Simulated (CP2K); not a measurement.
**Core excitations of 2-methylthiophene**

Where do the core excitations of 2-methylthiophene lie (C K edge), and which settings decide that?

Calculated with CP2K 2026.2; linear-response TDDFT with core-valence separation, all-electron GAPW.

Report form: the programs' logs are mostly left out.

## 1. The starting structure

Bond lengths: C1–C2 1.490 Å, C2–C3 1.380 Å, C3–C4 1.425 Å, C4–C5 1.377 Å, C2–S6 1.712 Å, C5–S6 1.710 Å, C1–H7 1.095 Å, C1–H8 1.095 Å, C1–H9 1.095 Å, C3–H10 1.083 Å, C4–H11 1.083 Å, C5–H12 1.081 Å. Angles: C1–C2–C3 128.5°, C1–C2–S6 119.8°, C3–C2–S6 111.6°, C2–C1–H7 110.8°, C2–C1–H8 110.8°, C2–C1–H9 110.9°, H7–C1–H8 108.7°, H7–C1–H9 107.8°, H8–C1–H9 107.8°, C2–C3–C4 112.3°, C2–C3–H10 123.5°, C4–C3–H10 124.3°, C3–C4–C5 112.0°, C3–C4–H11 124.6°.

## 2. Geometry

The start structure is a rough guess, built from the bonding pattern.

Input file run.inp:

```
&GLOBAL
  PROJECT mol
  RUN_TYPE GEO_OPT
  PRINT_LEVEL LOW
  PREFERRED_DIAG_LIBRARY SCALAPACK
&END GLOBAL
&MOTION
  &GEO_OPT
    OPTIMIZER BFGS
    MAX_ITER 60
    MAX_FORCE 6.0E-4
    MAX_DR 6.0E-3
    RMS_DR 3.0E-3
  &END GEO_OPT
&END MOTION
&FORCE_EVAL
  &DFT
    BASIS_SET_FILE_NAME BASIS_MOLOPT_UZH
    POTENTIAL_FILE_NAME POTENTIAL_UZH
    CHARGE 0
    &MGRID
      CUTOFF 320
      REL_CUTOFF 40
    &END MGRID
    &SCF
      EPS_SCF 1.0E-6
      MAX_SCF 60
    &END SCF
    &XC
      &XC_FUNCTIONAL PBE
      &END XC_FUNCTIONAL
    &END XC
  &END DFT
  &SUBSYS
    &CELL
      ABC 13 13 13
      PERIODIC XYZ
    &END CELL
    &TOPOLOGY
      &CENTER_COORDINATES
      &END CENTER_COORDINATES
    &END TOPOLOGY
    &COORD
      C    -1.989200    0.204400    0.017700
      C    -0.500000    0.162000    0.026100
      C     0.330400   -0.921600   -0.176500
      C     1.708600   -0.569300   -0.092200
      C     1.882500    0.770700    0.171700
      S     0.391500    1.595000    0.316200
      H    -2.373800    0.541800    0.985800
      H    -2.354300    0.883200   -0.760000
      H    -2.407500   -0.788000   -0.181000
      H    -0.032000   -1.922900   -0.376300
      H     2.530200   -1.263500   -0.218800
      H     2.813500    1.308200    0.287200
    &END COORD
    &KIND C
      BASIS_SET TZV2P-MOLOPT-PBE-GTH-q4
      POTENTIAL GTH-PBE-q4
    &END KIND
    &KIND S
      BASIS_SET TZV2P-MOLOPT-PBE-GTH-q6
      POTENTIAL GTH-PBE-q6
    &END KIND
    &KIND H
      BASIS_SET TZV2P-MOLOPT-PBE-GTH-q1
      POTENTIAL GTH-PBE-q1
    &END KIND
  &END SUBSYS
&END FORCE_EVAL
```

Command:

```bash
> OMP_NUM_THREADS=2 cp2k.psmp -i run.inp -o run.out
```

Run time: 2.6 min. Hardware: 2 threads of Arm Neoverse V2, shared host; peak memory 1.2 GiB; 4.3 min of CPU time.

The optimisation converged. Bond lengths (Å): C1–C2 1.498, C2–C3 1.379, C2–S6 1.733, C3–C4 1.425, C4–C5 1.375, C5–S6 1.721, C–H 1.085 to 1.100.

## 3. C K edge, PBEh(45%), aug-cc-pVDZ

One atom of each bonding pattern is excited: C1 (bonded to C and 3 H), C2 (bonded to 2 C and S), C3 (bonded to 2 C and H), C4 (bonded to 2 C and H) and C5 (bonded to C, S and H).

Input file run.inp:

```
&GLOBAL
  PROJECT mol
  RUN_TYPE ENERGY
  PRINT_LEVEL LOW
  PREFERRED_DIAG_LIBRARY SCALAPACK
&END GLOBAL
&FORCE_EVAL
  &DFT
    BASIS_SET_FILE_NAME EMSL_BASIS_SETS
    POTENTIAL_FILE_NAME POTENTIAL
    AUTO_BASIS RI_XAS MEDIUM
    CHARGE 0
    &MGRID
      CUTOFF 300
      REL_CUTOFF 50
      NGRIDS 5
    &END MGRID
    &QS
      METHOD GAPW
    &END QS
    &POISSON
      PERIODIC NONE
      PSOLVER WAVELET
    &END POISSON
    &SCF
      SCF_GUESS ATOMIC
      EPS_SCF 1.0E-07
      MAX_SCF 60
    &END SCF
    &XC
      &XC_FUNCTIONAL
        &HYB_GGA_XC_PBEH
          _BETA 0.45
        &END HYB_GGA_XC_PBEH
      &END XC_FUNCTIONAL
      &HF
        FRACTION 0.45
        &MEMORY
          MAX_MEMORY 6000
        &END MEMORY
      &END HF
    &END XC
    &XAS_TDP
      &DONOR_STATES
        DEFINE_EXCITED BY_INDEX
        ATOM_LIST 1 2 3 4 5
        STATE_TYPES 1s 1s 1s 1s 1s
        N_SEARCH 10
        LOCALIZE
      &END DONOR_STATES
      TAMM_DANCOFF T
      N_EXCITED 30
      GRID C 150 200
      &KERNEL
        RI_REGION 3
        &XC_FUNCTIONAL
          &HYB_GGA_XC_PBEH
            _BETA 0.45
          &END HYB_GGA_XC_PBEH
        &END XC_FUNCTIONAL
        &EXACT_EXCHANGE
          FRACTION 0.45
        &END EXACT_EXCHANGE
      &END KERNEL
    &END XAS_TDP
    &LOCALIZE
    &END LOCALIZE
  &END DFT
  &SUBSYS
    &CELL
      ABC 14 14 14
      PERIODIC NONE
    &END CELL
    &TOPOLOGY
      &CENTER_COORDINATES
      &END CENTER_COORDINATES
    &END TOPOLOGY
    &COORD
      C    -2.005800    0.200098    0.014956
      C    -0.507679    0.177105    0.026890
      C     0.331128   -0.898666   -0.172248
      C     1.714260   -0.565529   -0.089240
      C     1.918208    0.767884    0.175222
      S     0.423295    1.608692    0.319657
      H    -2.421871    0.530116    0.977994
      H    -2.402630    0.870725   -0.761154
      H    -2.387634   -0.808979   -0.187048
      H    -0.042778   -1.901585   -0.373746
      H     2.524273   -1.280194   -0.220215
      H     2.857229    1.300334    0.288933
    &END COORD
    &KIND C
      BASIS_SET aug-cc-pVDZ
      POTENTIAL ALL
    &END KIND
    &KIND S
      BASIS_SET aug-cc-pVDZ
      POTENTIAL ALL
    &END KIND
    &KIND H
      BASIS_SET aug-cc-pVDZ
      POTENTIAL ALL
    &END KIND
  &END SUBSYS
&END FORCE_EVAL
```

Wall time 98 s (2 threads); peak memory 2.3 GiB.

196 basis functions. The leading line of an atom is its first one with 35 % of the strongest within 2.5 eV of its lowest line over the strength cut. The first lines with a strength over 0.0015, states within 0.01 eV together:

```tsv
atom	energy (eV)	states	strength, one atom
C1 (bonded to C and 3 H)	283.66	1	0.0026
	284.03	1	0.0047
	284.69	1	0.0206
	285.17	1	0.0185
	285.39	1	0.0024
	285.87	1	0.0018
	286.18	1	0.0027
C2 (bonded to 2 C and S)	282.08	1	0.0523
	284.50	1	0.0355
	285.95	1	0.0016
	286.03	1	0.0019
	286.57	1	0.0026
	286.73	1	0.0029
	287.27	1	0.0041
C3 (bonded to 2 C and H)	281.83	1	0.0429
	283.91	1	0.0115
	284.14	1	0.0099
	284.80	1	0.0019
	285.11	1	0.0034
	285.18	1	0.0022
	285.59	1	0.0025
C4 (bonded to 2 C and H)	281.75	1	0.0460
	284.18	1	0.0099
	284.24	1	0.0100
	284.93	1	0.0037
	285.15	1	0.0021
	285.80	1	0.0019
	286.09	1	0.0022
C5 (bonded to C, S and H)	281.88	1	0.0490
	284.31	1	0.0302
	284.83	1	0.0134
	285.81	1	0.0041
	286.48	2	0.0033
	286.92	1	0.0021
	287.02	1	0.0042
```

On this uncorrected scale the thresholds (GW2X ionisation energy less its shift, from the run below) lie at C1 286.1, C2 286.9, C3 285.9, C4 286.0 and C5 286.6 eV; lines above them are discretised continuum.

Broadened with Gaussians of full width 0.5 eV, alike atoms added (oscillator strength per eV; rows of zeros left out):

```tsv
E (eV)	sum	C1	C2	C3
281.25	0.008	0.000	0.000	0.002
281.50	0.087	0.000	0.002	0.024
281.75	0.266	0.000	0.029	0.075
282.00	0.273	0.000	0.091	0.059
282.25	0.109	0.000	0.072	0.012
282.50	0.016	0.000	0.014	0.001
282.75	0.001	0.000	0.001	0.000
283.25	0.001	0.001	0.000	0.000
283.50	0.008	0.004	0.000	0.003
283.75	0.033	0.008	0.000	0.019
284.00	0.092	0.010	0.004	0.035
284.25	0.158	0.010	0.034	0.023
284.50	0.161	0.027	0.067	0.007
284.75	0.118	0.042	0.033	0.006
285.00	0.084	0.040	0.004	0.011
285.25	0.063	0.039	0.001	0.011
285.50	0.037	0.017	0.001	0.010
285.75	0.041	0.008	0.004	0.011
286.00	0.043	0.010	0.007	0.007
286.25	0.038	0.011	0.006	0.008
286.50	0.063	0.025	0.009	0.016
286.75	0.088	0.045	0.010	0.014
287.00	0.072	0.036	0.007	0.008
287.25	0.072	0.037	0.010	0.007
287.50	0.088	0.045	0.014	0.007
287.75	0.083	0.028	0.015	0.014
288.00	0.073	0.023	0.008	0.015
288.25	0.049	0.019	0.005	0.006
288.50	0.047	0.022	0.007	0.002
288.75	0.056	0.024	0.010	0.002
289.00	0.044	0.011	0.017	0.001
289.25	0.040	0.007	0.020	0.002
289.50	0.035	0.004	0.012	0.007
```

## 4. GW2X correction, C K edge

Changed: GW2X switched on. The orbitals of the earlier run with this functional and basis are copied in, so most of the SCF is skipped.

Changes to run.inp since step 3:

```diff
@@ -25,3 +25,3 @@
     &SCF
-      SCF_GUESS ATOMIC
+      SCF_GUESS RESTART
       EPS_SCF 1.0E-07
@@ -64,2 +64,4 @@
       &END KERNEL
+      &GW2X
+      &END GW2X
     &END XAS_TDP
```

It took 45 s on 2 threads; peak memory 2.5 GiB.

The closing ENERGY line (-590.356 Ha) differs from the SCF total energy (-592.028 Ha); it is printed after the GW2X step and isn't used here.

Against PBEh(45%) in aug-cc-pVDZ, the leading lines move by +6.27 eV (C1, to 290.96), +4.92 eV (C2, to 287.00), +5.67 eV (C3, to 287.50), +5.67 eV (C4, to 287.42) and +5.19 eV (C5, to 287.07).

```tsv
atom	GW2X shift (eV)	core ionisation energy (eV)	leading line (eV)	term value (eV)
C1	6.26	292.38	290.96	1.42
C2	4.91	291.83	287.00	4.83
C3	5.67	291.61	287.50	4.11
C4	5.67	291.71	287.42	4.29
C5	5.19	291.80	287.07	4.73
```

## 5. Another functional, C K edge

Changed: functional from PBEh(45%) to PBE0.

Changes to run.inp since step 3:

```diff
@@ -32,3 +32,2 @@
         &HYB_GGA_XC_PBEH
-          _BETA 0.45
         &END HYB_GGA_XC_PBEH
@@ -36,3 +35,3 @@
       &HF
-        FRACTION 0.45
+        FRACTION 0.25
         &MEMORY
@@ -57,3 +56,2 @@
           &HYB_GGA_XC_PBEH
-            _BETA 0.45
           &END HYB_GGA_XC_PBEH
@@ -61,3 +59,3 @@
         &EXACT_EXCHANGE
-          FRACTION 0.45
+          FRACTION 0.25
         &END EXACT_EXCHANGE
```

Elapsed: 1.7 min, on 2 threads; peak memory 2.3 GiB.

Against PBEh(45%) in aug-cc-pVDZ, the leading lines move by -5.57 eV (C2, to 276.51), -5.82 eV (C3, to 276.01), -5.72 eV (C4, to 276.03) and -5.62 eV (C5, to 276.26); the strength of C2's goes from 0.0523 to 0.0400. For C1 the rule picks another line of the list in the two runs, so no shift is given. The next line of C2 over the strength cut lies 1.79 eV higher, against 2.42.

## 6. GW2X on another functional, C K edge

Changed: functional from PBEh(45%) to PBE0 and GW2X switched on. The orbitals of the earlier run with this functional and basis are copied in, so most of the SCF is skipped.

Changes to run.inp since step 3:

```diff
@@ -25,3 +25,3 @@
     &SCF
-      SCF_GUESS ATOMIC
+      SCF_GUESS RESTART
       EPS_SCF 1.0E-07
@@ -32,3 +32,2 @@
         &HYB_GGA_XC_PBEH
-          _BETA 0.45
         &END HYB_GGA_XC_PBEH
@@ -36,3 +35,3 @@
       &HF
-        FRACTION 0.45
+        FRACTION 0.25
         &MEMORY
@@ -57,3 +56,2 @@
           &HYB_GGA_XC_PBEH
-            _BETA 0.45
           &END HYB_GGA_XC_PBEH
@@ -61,5 +59,7 @@
         &EXACT_EXCHANGE
-          FRACTION 0.45
+          FRACTION 0.25
         &END EXACT_EXCHANGE
       &END KERNEL
+      &GW2X
+      &END GW2X
     &END XAS_TDP
```

Wall time 44 s (2 threads); peak memory 2.5 GiB.

The closing ENERGY line (-590.344 Ha) differs from the SCF total energy (-591.978 Ha); it is printed after the GW2X step and isn't used here.

Against PBEh(45%) in aug-cc-pVDZ, the leading lines move by +6.57 eV (C2, to 288.65), +7.10 eV (C3, to 288.93), +7.18 eV (C4, to 288.93) and +6.78 eV (C5, to 288.66). For C1 the rule picks another line of the list in the two runs, so no shift is given. The next line of C2 over the strength cut lies 1.80 eV higher, against 2.42.

```tsv
atom	GW2X shift (eV)	core ionisation energy (eV)	leading line (eV)	term value (eV)
C1	13.46	292.21	291.54	0.67
C2	12.15	291.61	288.65	2.96
C3	12.93	291.47	288.93	2.54
C4	12.90	291.54	288.93	2.61
C5	12.40	291.59	288.66	2.93
```

## 7. Another basis, C K edge

Changed: basis from aug-cc-pVDZ to pc-2.

Changes to run.inp since step 3:

```diff
@@ -92,3 +92,3 @@
     &KIND C
-      BASIS_SET aug-cc-pVDZ
+      BASIS_SET pc-2
       POTENTIAL ALL
@@ -96,3 +96,3 @@
     &KIND S
-      BASIS_SET aug-cc-pVDZ
+      BASIS_SET pc-2
       POTENTIAL ALL
@@ -100,3 +100,3 @@
     &KIND H
-      BASIS_SET aug-cc-pVDZ
+      BASIS_SET pc-2
       POTENTIAL ALL
```

The job ended after 2.1 min (2 threads; peak memory 3.7 GiB).

Against PBEh(45%) in aug-cc-pVDZ, the leading lines move by -0.06 eV (C1, to 284.63), -0.29 eV (C2, to 281.79), -0.31 eV (C3, to 281.52), -0.32 eV (C4, to 281.43) and -0.31 eV (C5, to 281.57); the strength of C1's goes from 0.0206 to 0.0283. The next line of C1 over the strength cut lies 0.63 eV higher, against 0.48.

```tsv
atom	energy (eV)	states	strength, one atom
C1 (bonded to C and 3 H)	283.37	1	0.0024
	284.03	1	0.0068
	284.63	1	0.0283
	285.26	1	0.0348
C2 (bonded to 2 C and S)	281.79	1	0.0547
	284.15	1	0.0355
	285.70	1	0.0016
	285.75	1	0.0018
C3 (bonded to 2 C and H)	281.52	1	0.0450
	283.64	1	0.0120
	284.18	1	0.0161
	284.65	1	0.0043
C4 (bonded to 2 C and H)	281.43	1	0.0483
	283.89	1	0.0105
	284.29	1	0.0164
	284.73	1	0.0059
C5 (bonded to C, S and H)	281.57	1	0.0511
	283.94	1	0.0312
	284.89	1	0.0197
	285.97	1	0.0044
```

## 8. Full TDDFT, C K edge

Changed: the Tamm–Dancoff approximation dropped. The orbitals of the earlier run with this functional and basis are copied in, so most of the SCF is skipped.

Changes to run.inp since step 3:

```diff
@@ -25,3 +25,3 @@
     &SCF
-      SCF_GUESS ATOMIC
+      SCF_GUESS RESTART
       EPS_SCF 1.0E-07
@@ -50,3 +50,3 @@
       &END DONOR_STATES
-      TAMM_DANCOFF T
+      TAMM_DANCOFF F
       N_EXCITED 30
```

The job ended after 42 s (2 threads; peak memory 2.3 GiB).

Against PBEh(45%) in aug-cc-pVDZ, the leading lines stay where they were.

## 9. Another input, C K edge

In this try the input is made faulty on purpose, to show what that does.

Changes to run.inp since step 3:

```diff
@@ -25,3 +25,3 @@
     &SCF
-      SCF_GUESS ATOMIC
+      SCF_GUESS RESTART
       EPS_SCF 1.0E-07
@@ -60,5 +60,2 @@
         &END XC_FUNCTIONAL
-        &EXACT_EXCHANGE
-          FRACTION 0.45
-        &END EXACT_EXCHANGE
       &END KERNEL
```

Elapsed: 42 s, on 2 threads; peak memory 2.3 GiB; 71 s of CPU time.

The input has a fault: exact exchange is left out of the kernel though the ground state has it. Against PBEh(45%) in aug-cc-pVDZ, the leading lines move by +5.23 eV (C2, to 287.31), +4.39 eV (C3, to 286.22), +4.57 eV (C4, to 286.32) and +5.11 eV (C5, to 286.99); the strength of C2's goes from 0.0523 to 0.0151, so the two may not be the same state. For C1 the rule picks another line of the list in the two runs, so no shift is given. The next line of C2 over the strength cut lies 1.55 eV higher, against 2.42.

Exact exchange in the kernel carries most of the electron–hole attraction. Without it the lines fall back towards bare orbital-energy differences, higher up and mixed.

```tsv
atom	energy (eV)	states	strength, one atom
C1 (bonded to C and 3 H)	290.46	1	0.0038
	290.58	1	0.0023
	290.72	1	0.0028
	291.11	1	0.0027
C2 (bonded to 2 C and S)	287.31	1	0.0151
	288.86	1	0.0031
	289.02	1	0.0061
	291.16	1	0.0024
C3 (bonded to 2 C and H)	286.22	1	0.0033
	288.07	1	0.0064
	288.42	1	0.0046
	288.81	1	0.0052
C4 (bonded to 2 C and H)	286.32	1	0.0042
	287.33	1	0.0021
	288.20	1	0.0107
	290.04	2	0.0058
C5 (bonded to C, S and H)	286.99	1	0.0134
	287.90	1	0.0023
	288.64	1	0.0043
	288.69	1	0.0017
```

## 10. The C K edge level by level

```tsv
level	exact exchange (%)	C1 (eV)	C2 (eV)	C3 (eV)	C4 (eV)	C5 (eV)
PBE0	25	278.09*	276.51	276.01	276.03	276.26
PBEh(45%)	45	284.69*	282.08	281.83	281.75	281.88
PBE0 + GW2X	25	291.54*	288.65	288.93	288.93	288.66
PBEh(45%) + GW2X	45	290.96*	287.00	287.50	287.42	287.07
```

Leading lines; a star marks one with a weaker line over the strength cut below it.

## 11. Results

- C 1s ionisation energy, PBEh(45%) + GW2X: C1 292.38, C2 291.83, C3 291.61, C4 291.71 and C5 291.80 eV
- C K edge, leading lines, PBEh(45%) + GW2X: C1 290.96 eV, C2 287.00 eV, C3 287.50 eV, C4 287.42 eV and C5 287.07 eV

What this shows: At PBEh(45%) + GW2X the leading lines run from C2 (bonded to 2 C and S) to C1 (bonded to C and 3 H) over 3.96 eV. Lines are vertical, at one geometry, with no vibrational structure. GW2X ionisation energies and lines can be off by 1 to 2 eV either way, and a good line position may hide errors that cancel. These values hold no scalar relativity, about 0.1 eV for C 1s. Rydberg lines, and the discretised continuum above threshold, depend on the basis and the box.

[Logs are printed without paths, hosts, clocks, repeated set-up lines and the standing remarks that a program may print on its own settings, such as how far it seeks lower states.]

[Hosts, paths, dates, database ids (printed as entryN), source tags and the programs' standing remarks are cut or masked in the printed files.]
